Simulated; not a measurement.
# Potassium on Pt(100): dipole repulsion and the weakening of the surface bond from 1/9 to 1/4 monolayer

Potassium is added to platinum catalysts as a promoter, and how firmly it is held decides how much of it survives heating. The bond weakens as the layer fills. Potassium also lowers the work function, which shows that each adatom carries a dipole with its positive end outwards, and parallel dipoles side by side repel. How much of the weakening between 1/9 and 1/4 monolayer (ML) is this repulsion? The first attempt below gets the strength of the repulsion wrong; the error is found and corrected before the second coverage is worked.

## Dipoles from the work function

The work functions and total energies are computed with the PBE functional, for the unreconstructed 1×1 face. Clean Pt(100) in nature rebuilds its top layer into a nearly hexagonal one, which is not treated here.

| quantity | symbol | value | unit | origin |
| --- | --- | --- | --- | --- |
| area of the 1×1 cell | $A_1$ | 7.683 | Å² | from the measured lattice constant |
| work function of the clean face | $\phi_0$ | 5.655 | eV | computed [1] |
| work function at 1/9 ML | $\phi_1$ | 2.994 | eV | computed [1] |
| work function at 1/4 ML | $\phi_2$ | 1.406 | eV | computed [1] |
| lattice sum Σ 1/r³ over a square net, in units of n^(3/2) | $S$ | 9.034 | – | pure number |
| total energy of the clean slab, 1×1 cell | $E_{clean}$ | −50090.3311 | eV | computed [1] |
| total energy of the cell of 9 surface atoms with one K | $E_1$ | −4.52352902×10⁵ | eV | computed [1] |
| total energy of the cell of 4 surface atoms with one K | $E_2$ | −2.01900867×10⁵ | eV | computed [1] |

[1] Computed: unnamed code, plane-wave DFT, PBE, built-in PAW.

Constants: $e^2/4\pi\varepsilon_0$ = 14.4 eV Å.

Let each adatom be a charge $q$ at height $z$ above the image plane of the metal, with $\mu=qz$. A sheet of $n$ such dipoles per area shifts the work function by $\Delta\phi=-en\mu/\varepsilon_0$ (Helmholtz), so that

$$\frac{\mu}{e}=-\frac{\Delta\phi}{4\pi\,(e^2/4\pi\varepsilon_0)\,n}.$$

At 1/9 ML:

$$n_1=\frac{1}{9\times7.683\ \text{Å}^2}=0.01446\ \text{Å}^{-2}$$

$$\mu_1=\frac{-(2.994-5.655)\ \text{eV}}{4\pi\times14.4\ \text{eV Å}\times0.01446\ \text{Å}^{-2}}=1.02\ e\,\text{Å}$$

At 1/4 ML:

$$n_2=\frac{1}{4\times7.683\ \text{Å}^2}=0.03254\ \text{Å}^{-2}$$

$$\mu_2=\frac{-(1.406-5.655)\ \text{eV}}{4\pi\times14.4\ \text{eV Å}\times0.03254\ \text{Å}^{-2}}=0.722\ e\,\text{Å}$$

## The dipole of a lone adatom

The dipole shrinks because each adatom is depolarised by the field of the others. Let $\mu_0$ be the dipole of a lone adatom and $\alpha$ its polarisability. The energy per adatom is then

$$U=\frac{(\mu-\mu_0)^2}{2\alpha}+K\mu^2,$$

where $K$ is proportional to $n^{3/2}$, since dipole energies fall off as $1/r^3$. Minimising over $\mu$ gives

$$\frac1\mu=\frac{1+2\alpha K}{\mu_0},\qquad U=K\mu\mu_0 .$$

So $1/\mu$ is linear in $n^{3/2}$ (Topping), and the line through the two coverages, continued to $n=0$, gives

$$\mu_0=\frac{n_2^{3/2}-n_1^{3/2}}{n_2^{3/2}/\mu_1-n_1^{3/2}/\mu_2}=\frac{0.004131}{0.003346}\ e\,\text{Å}=1.23\ e\,\text{Å}.$$

## The repulsion at 1/9 ML

Two parallel dipoles side by side repel with the energy $\mu^2/(4\pi\varepsilon_0r^3)$. On a square net the sum of $1/r^3$ over all neighbours is $Sn^{3/2}$, and each pair is shared by two adatoms, so $K=\tfrac12Sn^{3/2}/(4\pi\varepsilon_0)$. This gives

$$U_1=\tfrac12\times14.4\times9.034\times1.02\times1.23\times0.01446^{3/2}\ \text{eV}=0.142\ \text{eV}.$$

## A check with charges and images

The pair energy can be tested on the picture that defined $\mu$. A charge $q$ at height $z$ feels its neighbour at distance $r$ and the neighbour's image, of opposite sign, at distance $\sqrt{r^2+4z^2}$:

$$w=\frac{q^2}{4\pi\varepsilon_0}\left(\frac1r-\frac1{\sqrt{r^2+4z^2}}\right)\approx\frac{2(qz)^2}{4\pi\varepsilon_0r^3}\left(1-\frac{3z^2}{r^2}\right).$$

At large $r$ this is $2\mu^2/(4\pi\varepsilon_0r^3)$, twice what was used.

The fault was to treat $\mu$ as a dipole in free space. The charge and its image together form a dipole $2qz=2\mu$. Two of these in free space would repel with four times the energy assumed, but the field exists only outside the metal, which halves it. A factor of two remains.

The correct coefficient is therefore $K=Sn^{3/2}/(4\pi\varepsilon_0)$. The value of $\mu_0$ stands, because it needed only the power of $n$.

## The corrected repulsion

$$U_1=14.4\times9.034\times1.02\times1.23\times0.01446^{3/2}\ \text{eV}=0.284\ \text{eV}$$

$$U_2=14.4\times9.034\times0.722\times1.23\times0.03254^{3/2}\ \text{eV}=0.678\ \text{eV}$$

$$\Delta U=0.678\ \text{eV}-0.284\ \text{eV}=0.394\ \text{eV}$$

## The change of bond energy from total energies

The adsorption energy is the energy of the covered slab less that of the clean slab and of a free potassium atom. The free atom cancels between the two coverages:

$$\Delta E_{ad}=(E_2-4E_{clean})-(E_1-9E_{clean})=E_2-E_1+5E_{clean}$$

$$\Delta E_{ad}=250452.035\ \text{eV}-5\times50090.3311\ \text{eV}=0.379\ \text{eV}$$

The positive sign means a weaker bond at the higher coverage.

| quantity | by hand | reference | unit | hand value less reference |
| --- | --- | --- | --- | --- |
| change of adsorption energy | 0.394 | 0.379 (a) | eV | +0.015 |

(a) Full calculation: the total energies in the data.

The estimate exceeds the reference by 0.015 eV, about 4% of the change. Dipole repulsion is thus large enough to account for the weakening between these coverages. The total energies did not enter the estimate, though the work functions come from the same calculations.

How closely the reference itself is known has not been determined. The slabs are only a few atomic layers thick, and a thicker one could shift the result. The clean slab was also computed in a shorter cell, with less height normal to the surface, than the covered ones, and any effect of this on $E_{clean}$ enters five times.

Nor does the small difference show that the model is exact to 0.015 eV. If no more than one electron is transferred, $\mu_0$ requires a height $z$ of at least about 1.2 Å. At 1/4 ML the nearest neighbours are about 5.5 Å apart, and the bracket in $w$ then lowers their repulsion by some 15%. Over the whole net this would take a few hundredths of an eV off the estimate, leaving room for other contributions of that size.

## Where the model stops

Work function against coverage: the other members of the series, which the estimate doesn't use (computed: unnamed code, plane-wave DFT, PBE, built-in PAW):

| coverage (ML) | φ (eV) |
| --- | --- |
| 0.5000 | 2.245 |

At 1/2 ML the computed work function has risen again. The Topping line, continued to this coverage on a square net, would cut the dipole to about a third of $\mu_0$, yet with twice as many adatoms the work function would still fall, to roughly 0.8 eV. The dipole that follows from the computed work function is smaller still, about a quarter of $\mu_0$. A likely reason is that the potassium atoms now overlap and form a metallic layer, for which separate point dipoles are a poor description. The result above should not be carried to that coverage.

## What limits the accuracy

The extrapolated $\mu_0$ looks like the weak input, but it drops out of the difference. Putting $\mu_0=\mu_1(1+2\alpha K_1)=\mu_2(1+2\alpha K_2)$ into $U_2-U_1$ gives

$$\Delta U=\mu_1\mu_2\,(K_2-K_1).$$

The estimate therefore scales as the product of the two work-function shifts. The clean-face value $\phi_0$ matters most, since it enters both. An error of, say, 0.2 eV in $\phi_0$ alone would change $\Delta U$ by about 12%, or 0.05 eV; any part shared by the covered faces cancels.

No error size can be given for the reference, because the effects of the thin slab and of the unequal cell heights were not measured. In every run the program also warned that the exchange-correlation potential is rough where the electron density is thin. What this does to the work functions and total energies was not tested either.

Measured cost of this study's runs, whether or not they are used above (PBE, cutoff 420 eV), all on 4 threads of Intel Xeon Platinum 8259CL at 2.50GHz (Skylake/Cascade Lake), shared host:

| run | formula | atoms | k-mesh | wall time |
| --- | --- | --- | --- | --- |
| relaxation of atoms | Pt | 4 | 12×12×1 | 36 s |
| relaxation of atoms | KPt36 | 37 | 4×4×1 | 14 min |
| relaxation of atoms and DOS | KPt16 | 17 | 6×6×1 | 3.7 min |
| relaxation of atoms and DOS | KPt8 | 18 | 6×6×1 | 3.5 min |
